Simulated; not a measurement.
# C(111) with OH on 75 % of the top atoms and H on the rest: bands and core levels, part 2 of 2

What would XPS and angle-resolved spectra of C(111) with OH on 75 % of the top atoms and H on the rest look like?

DFT, PBE, plane-wave PAW, scalar-relativistic; PAW set soft_1.

So far, gap on the k-mesh (eV): step 2 (relaxing the atoms) 2.36.

**3. Bands by layer (continued)**

Broadened DOS, unweighted empty DOS against E, zero at the valence-band maximum; read off at these points:

```csv
E (eV),"broadened DOS, unweighted empty DOS (states/eV/cell)"
-0.94,0
-0.64,0
-0.44,0
-0.14,0
-0.04,0
0.16,0
0.36,0
0.66,0
0.96,0
1.26,2.6e-5
1.46,4.8e-4
1.76,0.0148
2.06,0.155
2.26,0.417
2.56,0.925
2.86,1.21
3.06,1.21
3.36,1.41
3.66,1.96
3.86,2.34
4.16,3.48
4.46,4.41
4.66,4.57
4.96,5.63
5.26,7.83
5.56,9.73
5.76,10.6
6.06,10.9
6.36,10.8
6.56,11.7
6.86,13.5
```

The spectra weight each projected shell by its atomic cross section (Dirac–Hartree–Slater) and angular factor, for unpolarised light with the analyser at 60° from the beam. Broadening, on top of any smearing of the DOS itself: a Gaussian of 0.6 eV and a Lorentzian of 0.05 eV plus 0.08 times the binding energy (full widths), Fermi edge at 300 K. Each atom is damped by exp[−depth/(λ cos θ)], θ = 0° from the normal, λ from the universal curve. Curves are cut 10 eV under the photon energy, above any shell that the free atom's threshold puts out of reach, or at the lower edge of the window: 11.2 eV at 21.2 eV, 24.6 eV at 40.8 eV, 24.6 eV at 1253.6 eV, 24.6 eV at 1486.7 eV and 24.6 eV at 8047.8 eV. Dipole terms alone, which is rough above 3 keV; no background, satellites or final-state effects.

Share of each shell in the spectrum's area (%), by photon energy:

```csv
shell,21.2 eV,40.8 eV,1253.6 eV,1486.7 eV,8047.8 eV
O 2s,0.0,3.3,37.1,38.1,44.8
O 2p,23.6,39.5,8.3,7.2,1.6
H 1s,3.9,1.7,0.1,0.1,0.1
C 2s,1.7,9.6,49.1,50.0,52.6
C 2p,70.8,45.8,5.4,4.6,0.9
```

Regions along c: top from 12.3 to 18.5 Å, middle from 9.2 to 12.3 Å, bottom from 3.0 to 9.2 Å. The top region's edge passes close to a layer, so the weights are only a guide.

States with weight above 0.08 nearest the zero at K of the zone, within the window kept, -6.8 to 7.0 eV (levels that the program groups as degenerate share a row):

```csv
E (eV),"weight, total","weight, top","weight, middle","weight, bottom"
-5.51,0.11,0.02,0.07,0.02
-5.43,0.31,0.03,0.12,0.16
-5.38,0.76,0.08,0.23,0.45
-5.11,0.52,0.20,0.19,0.13
-4.65,0.11,0.07,0.03,0.01
-3.90,0.12,0.10,0.03,0.00
-2.96,0.19,0.17,0.02,0.00
-2.72,0.13,0.11,0.01,0.00
-2.53,0.16,0.14,0.02,0.00
-2.19,0.12,0.11,0.01,0.00
```

States with weight above 0.08 nearest the zero at Γ of the zone, within the window kept, -6.8 to 7.0 eV (levels that the program groups as degenerate share a row):

```csv
E (eV),"weight, total","weight, top","weight, middle","weight, bottom"
-2.71,0.79,0.37,0.37,0.05
-2.40,0.92,0.09,0.60,0.23
-2.18,0.75,0.16,0.34,0.25
-2.12,0.91,0.20,0.41,0.31
-1.55,0.40,0.14,0.08,0.18
-1.38,0.96,0.30,0.19,0.47
-0.87,0.79,0.10,0.26,0.42
-0.43,0.98,0.25,0.46,0.27
0.00,0.79,0.43,0.28,0.07
2.36,1.00,0.01,0.05,0.85
```

States with weight above 0.08 nearest the zero at M of the zone, within the window kept, -6.8 to 7.0 eV (levels that the program groups as degenerate share a row):

```csv
E (eV),"weight, total","weight, top","weight, middle","weight, bottom"
-4.32,0.25,0.09,0.07,0.08
-3.93,0.54,0.07,0.24,0.23
-3.90,0.33,0.06,0.12,0.16
-3.66,0.28,0.04,0.12,0.11
-3.64,0.13,0.03,0.06,0.04
-3.47,0.24,0.07,0.11,0.07
-3.45,0.30,0.09,0.13,0.07
-2.72,0.44,0.30,0.12,0.02
-2.18,0.12,0.10,0.02,0.00
-1.55,0.18,0.16,0.02,0.00
```

The largest force component on a free atom is 0.007 eV/Å, so the atoms are at rest for these settings too.

**4. Z+1 stand-in on atom 8**

System of this step: H8C23NO3. The cell holds 35 atoms: 8 H, 3 O, 1 N and 23 C. Its edges and angles: a = 5.044 Å, b = 5.044 Å, c = 21.514 Å, α = 90.0°, β = 90.0°, γ = 60.0°. It derives from C. Regions: ad, 7 atoms (3 O and 4 H); L1, 4 atoms (1 N and 3 C); L2, 4 atoms (4 C); L3, 4 atoms (4 C); mid, 4 atoms (4 C); rest, 12 atoms (8 C and 4 H). Vacuum lies along c.

An atom with a screened core hole acts much like the next element, so total energies with that element on different sites give core-level shifts.

input.yaml reads:

```yaml
crystal:
  lattice:
    - [5.044499777, 0.0, 0.0]
    - [2.5222498885, 4.3686649563, 0.0]
    - [0.0, 0.0, 21.5136689229]
  atoms:
    - { symbol: H, position: [0.0977281919, 0.1017401382, 0.6744137509] }
    - { symbol: H, position: [0.6435226305, 0.0417522593, 0.6739451603] }
    - { symbol: H, position: [0.0443321558, 0.6411630172, 0.6740521973] }
    - { symbol: O, position: [-0.0078991199, -0.0081509749, 0.6594027125] }
    - { symbol: O, position: [0.489608228, -0.0076639173, 0.6587144197] }
    - { symbol: O, position: [-0.0076988431, 0.4893218669, 0.658714707] }
    - { symbol: H, position: [0.502671249, 0.5027773676, 0.6424186089] }
    - { symbol: "N", position: [-0.0006086734, -0.0006984791, 0.5922108925] }
    - { symbol: C, position: [0.4987898317, -0.000496771, 0.5928062442] }
    - { symbol: C, position: [-0.000460907, 0.4987059569, 0.5927766184] }
    - { symbol: C, position: [0.4995344235, 0.4995485505, 0.5915472691] }
    - { symbol: C, position: [0.8321686685, 0.3335177177, 0.5687103436] }
    - { symbol: C, position: [0.3333280585, 0.3333206765, 0.5686050947] }
    - { symbol: C, position: [0.8326430147, 0.8326208161, 0.5689467962] }
    - { symbol: C, position: [0.3335885174, 0.8321568916, 0.5687057634] }
    - { symbol: C, position: [0.8340629417, 0.3328168932, 0.4966964603] }
    - { symbol: C, position: [0.3330424204, 0.3330380647, 0.4966890787] }
    - { symbol: C, position: [0.8333130017, 0.8332587978, 0.4967861719] }
    - { symbol: C, position: [0.3328420955, 0.8340626118, 0.4966992731] }
    - { symbol: C, position: [0.1667130453, 0.166705169, 0.4726269626] }
    - { symbol: C, position: [0.6666187744, 0.1666625583, 0.4727862085] }
    - { symbol: C, position: [0.1667003229, 0.6666043972, 0.4727821679] }
    - { symbol: C, position: [0.6666277604, 0.6666174539, 0.4728370461] }
    - { symbol: C, position: [0.166666667, 0.166666667, 0.400901033] }
    - { symbol: C, position: [0.666666667, 0.166666667, 0.400901033] }
    - { symbol: C, position: [0.166666667, 0.666666667, 0.400901033] }
    - { symbol: C, position: [0.666666667, 0.666666667, 0.400901033] }
    - { symbol: C, position: [0.0, 0.0, 0.376969639] }
    - { symbol: C, position: [0.5, 0.0, 0.376969639] }
    - { symbol: C, position: [0.0, 0.5, 0.376969639] }
    - { symbol: C, position: [0.5, 0.5, 0.376969639] }
    - { symbol: H, position: [0.0, 0.0, 0.325374534] }
    - { symbol: H, position: [0.5, 0.0, 0.325374534] }
    - { symbol: H, position: [0.0, 0.5, 0.325374534] }
    - { symbol: H, position: [0.5, 0.5, 0.325374534] }
kpoints:
  mp_grid: { grid: [6, 6, 1] }
scf:
  occupations: { method: fermi_dirac, width: 0.02 }
  n_extra_bands: 27
hamiltonian:
  xc: pbe
  pseudopotentials: { kind: paw, paw: { folder: soft_1 } }
output:
  forces: true
  write_potential: true
  volumetric_format: []
efield:
  axis: 3
  dipole_correction: true
```

Run with:

```sh
> dft run input.yaml --threads 4 --pin off --max-ram 11264MiB --backend cpu --events-out ev --progress --plain --runs-dir out
```

Run time: 70 s. Hardware: 4 threads of Arm Neoverse V1, shared host; peak memory 1.5 GiB; 4.6 min of CPU time.

This run has no spin polarisation although its electron count is odd.

This step gave:

* free energy: -7975.7071 eV
* energy at zero smearing: -7975.7000 eV
* smearing term TS: 0.01430 eV
* Fermi energy: 4.591 eV

**5. Z+1 stand-in on atom 11**

System of this step: H8C23NO3. The cell holds 35 atoms: 8 H, 3 O, 23 C and 1 N. Its edges and angles: a = 5.044 Å, b = 5.044 Å, c = 21.514 Å, α = 90.0°, β = 90.0°, γ = 60.0°. It derives from C. Regions: ad, 7 atoms (3 O and 4 H); L1, 4 atoms (3 C and 1 N); L2, 4 atoms (4 C); L3, 4 atoms (4 C); mid, 4 atoms (4 C); rest, 12 atoms (8 C and 4 H). Vacuum lies along c.

The same swap on atom 11.

input.yaml: that of step 4 with these lines changed.

```diff
@@ -13,6 +13,6 @@
     - { symbol: H, position: [0.502671249, 0.5027773676, 0.6424186089] }
-    - { symbol: "N", position: [-0.0006086734, -0.0006984791, 0.5922108925] }
+    - { symbol: C, position: [-0.0006086734, -0.0006984791, 0.5922108925] }
     - { symbol: C, position: [0.4987898317, -0.000496771, 0.5928062442] }
     - { symbol: C, position: [-0.000460907, 0.4987059569, 0.5927766184] }
-    - { symbol: C, position: [0.4995344235, 0.4995485505, 0.5915472691] }
+    - { symbol: "N", position: [0.4995344235, 0.4995485505, 0.5915472691] }
     - { symbol: C, position: [0.8321686685, 0.3335177177, 0.5687103436] }
```

Wall time 72 s (4 threads); peak memory 1.5 GiB.

Numbers from this step:

```yaml
free_energy: -7977.0954 eV
energy_at_zero_smearing: -7977.0882 eV
smearing_term_ts: 0.01434 eV
fermi_energy: 4.675 eV
```

**6. Z+1 stand-in on atom 12**

System of this step: H8C23NO3. The cell holds 35 atoms: 8 H, 3 O, 23 C and 1 N. Its edges and angles: a = 5.044 Å, b = 5.044 Å, c = 21.514 Å, α = 90.0°, β = 90.0°, γ = 60.0°. It derives from C. Regions: ad, 7 atoms (3 O and 4 H); L1, 4 atoms (4 C); L2, 4 atoms (1 N and 3 C); L3, 4 atoms (4 C); mid, 4 atoms (4 C); rest, 12 atoms (8 C and 4 H). Vacuum lies along c.

The same swap on atom 12.

input.yaml: that of step 5 with these lines changed.

```diff
@@ -16,4 +16,4 @@
     - { symbol: C, position: [-0.000460907, 0.4987059569, 0.5927766184] }
-    - { symbol: "N", position: [0.4995344235, 0.4995485505, 0.5915472691] }
-    - { symbol: C, position: [0.8321686685, 0.3335177177, 0.5687103436] }
+    - { symbol: C, position: [0.4995344235, 0.4995485505, 0.5915472691] }
+    - { symbol: "N", position: [0.8321686685, 0.3335177177, 0.5687103436] }
     - { symbol: C, position: [0.3333280585, 0.3333206765, 0.5686050947] }
```

Wall time 61 s (4 threads); peak memory 1.5 GiB.

Numbers from this step:

```
free energy             : -7976.7559 eV
energy at zero smearing : -7976.7541 eV
smearing term TS        : 0.003620 eV
Fermi energy            : 4.737 eV
```

**7. Z+1 stand-in on atom 20**

System of this step: H8C23NO3. The cell holds 35 atoms: 8 H, 3 O, 23 C and 1 N. Cell: a = 5.044 Å, b = 5.044 Å, c = 21.514 Å, α = 90.0°, β = 90.0°, γ = 60.0°. It derives from C. Regions: ad, 7 atoms (3 O and 4 H); L1, 4 atoms (4 C); L2, 4 atoms (4 C); L3, 4 atoms (4 C); mid, 4 atoms (1 N and 3 C); rest, 12 atoms (8 C and 4 H). Vacuum lies along c.

The same swap on atom 20.

input.yaml: that of step 6 with these lines changed.

```diff
@@ -17,3 +17,3 @@
     - { symbol: C, position: [0.4995344235, 0.4995485505, 0.5915472691] }
-    - { symbol: "N", position: [0.8321686685, 0.3335177177, 0.5687103436] }
+    - { symbol: C, position: [0.8321686685, 0.3335177177, 0.5687103436] }
     - { symbol: C, position: [0.3333280585, 0.3333206765, 0.5686050947] }
@@ -25,3 +25,3 @@
     - { symbol: C, position: [0.3328420955, 0.8340626118, 0.4966992731] }
-    - { symbol: C, position: [0.1667130453, 0.166705169, 0.4726269626] }
+    - { symbol: "N", position: [0.1667130453, 0.166705169, 0.4726269626] }
     - { symbol: C, position: [0.6666187744, 0.1666625583, 0.4727862085] }
```

It took 63 s on 4 threads; peak memory 1.5 GiB; 4.1 min of CPU time.

This step gave:

- free energy: -7976.8509 eV
- energy at zero smearing: -7976.8486 eV
- smearing term TS: 0.004611 eV
- Fermi energy: 4.724 eV

**8. Shifts from the Z+1 runs**

An atom with a screened core hole acts like the next element, so the difference of two such total energies is the shift between the two sites; positive is more bound. Shifts count from the last listed atom of each element.

```csv
atom,region,replaced by,shell meant,free energy (eV),shift (eV)
C8,layer 1,N,1s,-7975.707,+1.14
C11,layer 1,N,1s,-7977.095,-0.24
C12,layer 2,N,1s,-7976.756,+0.09
C20,middle,N,1s,-7976.851,+0.00
```

The stand-in's nearest image is 5.0 Å away. The method gives no absolute levels and the same shift for every shell of an atom.

**9. Outcome**

| Item | Value |
| --- | --- |
| ionisation potential | 4.57 eV (upper face; lower face 3.16 eV) |
| electron affinity (Kohn–Sham) | 2.21 eV (slab's lowest empty level against the upper vacuum) |
| C core shifts among the listed atoms, from the last listed one | -0.24 to +1.14 eV |

The valence top of C(111) with OH on 75 % of the top atoms and H on the rest lies 4.57 eV (upper face; lower face 3.16 eV) below the vacuum and the lowest empty level 2.21 eV below the vacuum of the upper face. That empty level sits on the lower face (86 % of its weight), so it is a surface level and no edge of the bulk's conduction band; it lies 0.80 eV below the vacuum of that face. Only the strongest levels a point were stored, too few to count surface states. The upper face's value lies 1.40 eV above that of the hydrogen-covered lower face; the difference is the dipole step of the groups. Core shifts by the Z+1 route: C -0.24 to +1.14 eV. Among the sites run, the most bound C 1s level is that of C8 (layer 1), bonded to 3 C and 1 O; the least bound, 1.39 eV shallower, that of C11 (layer 1), bonded to 3 C and 1 H. That is the order that electronegative neighbours give as a rule, though screening of the hole enters too. With the next element in place the extra electron enters the lowest empty band of the cell, and its attraction to the stand-in enters the order. At 21.2 eV the valence spectrum has its highest listed peak within 10.8 eV at 5.1 eV (C 2p). At 1486.7 eV the valence spectrum has its highest listed peaks within 24.2 eV at 5.1 eV (mixed, C 2s leading), 6.5 eV (mixed, C 2s leading), 11.3 eV (C 2s), 15.2 eV (C 2s) and 21.1 eV (O 2s). The shell named is the one with most of the intensity, cross sections included, not always the one with most states there. The slab's own atoms span 4.6 Å, so bulk bands appear as a few quantum-well levels, and states of the two faces can mix. The program warns of density or levels in the vacuum in some of these runs, so vacuum levels and energy differences can be a little off. The affinity uses the Kohn–Sham gap, which is too small, so the true affinity is lower and the true ionisation potential usually higher.

[Logs are printed without paths, hosts, clocks, repeated set-up lines and the standing remarks that a program may print on its own settings, such as how far it seeks lower states.]

[Hosts, paths, dates, database ids (printed as entryN), source tags and the programs' standing remarks are cut or masked in the printed files.]

[Maps of the electrostatic potential energy from the program leave out the sawtooth potential of an applied field or a dipole correction, so their vacuum need not be flat; work functions include it.]
